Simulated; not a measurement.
Records of electronic-structure calculations.

```
! title: I(V) of Au(110) / 4.25 Å vacuum / Au(110)
! method: plane-wave DFT, PBE, PAW files; density and current solved under bias between two reservoirs (Landauer), atoms on ideal sites (and 2 further levels or steps)
! program: unnamed code
! settings of one run: cutoff 420 eV, 7×5×1 k-mesh, Fermi-Dirac occupations, smearing width 0.1 eV, left face Au(110), right face Au(110), gap 4.25 A, plane to plane
! cost: 2 runs, 87 min in all on 4 threads of Arm Neoverse V2, shared host (the runs of this entry)
! notes: The program’s warnings: xc potential rough in thin density. On every other k-point the current differs by up to 4.0 % (at 1.5 V), a sign, though no proof, that the mesh serves. Spin-orbit coupling is left out, which matters for Au.
! conductance at 0 V: 1.2e14 S/m²
! current density at 0.3 V: 3.53e13 A/m²
! current density at 0.6 V: 7.04e13 A/m²
! current density at 1 V: 1.15e14 A/m²
! current density at 1.5 V: 1.66e14 A/m²
! current density at 2 V: 2.07e14 A/m²
! voltage drop at 2 V: 1.79 V
CELL_PARAMETERS angstrom
2.88376 0.00000 0.00000
0.00000 4.07825 0.00000
0.00000 0.00000 64.39013
ATOMIC_POSITIONS crystal
Au 0.00000 0.00000 0.10871
Au 0.50000 0.50000 0.13111
Au 0.00000 0.00000 0.15350
Au 0.50000 0.50000 0.17589
Au 0.00000 0.00000 0.19828
Au 0.50000 0.50000 0.22068
Au 0.00000 0.00000 0.24307
Au 0.50000 0.50000 0.26546
Au 0.00000 0.00000 0.28786
Au 0.50000 0.50000 0.31025
Au 0.00000 0.00000 0.33264
Au 0.50000 0.50000 0.35503
Au 0.00000 0.00000 0.37743
Au 0.50000 0.50000 0.39982
Au 0.00000 0.00000 0.42221
Au 0.50000 0.50000 0.44461
Au 0.00000 0.00000 0.46700
Au 0.00000 0.00000 0.53300
Au 0.50000 0.50000 0.55539
Au 0.00000 0.00000 0.57779
Au 0.50000 0.50000 0.60018
Au 0.00000 0.00000 0.62257
Au 0.50000 0.50000 0.64497
Au 0.00000 0.00000 0.66736
Au 0.50000 0.50000 0.68975
Au 0.00000 0.00000 0.71214
Au 0.50000 0.50000 0.73454
Au 0.00000 0.00000 0.75693
Au 0.50000 0.50000 0.77932
Au 0.00000 0.00000 0.80172
Au 0.50000 0.50000 0.82411
Au 0.00000 0.00000 0.84650
Au 0.50000 0.50000 0.86889
Au 0.00000 0.00000 0.89129
```

[Logs are printed without paths, hosts, clocks, repeated set-up lines and the standing remarks that a program may print on its own settings, such as how far it seeks lower states.]

[Hosts, paths, dates, database ids (printed as entryN), source tags and the programs' standing remarks are cut or masked in the printed files.]
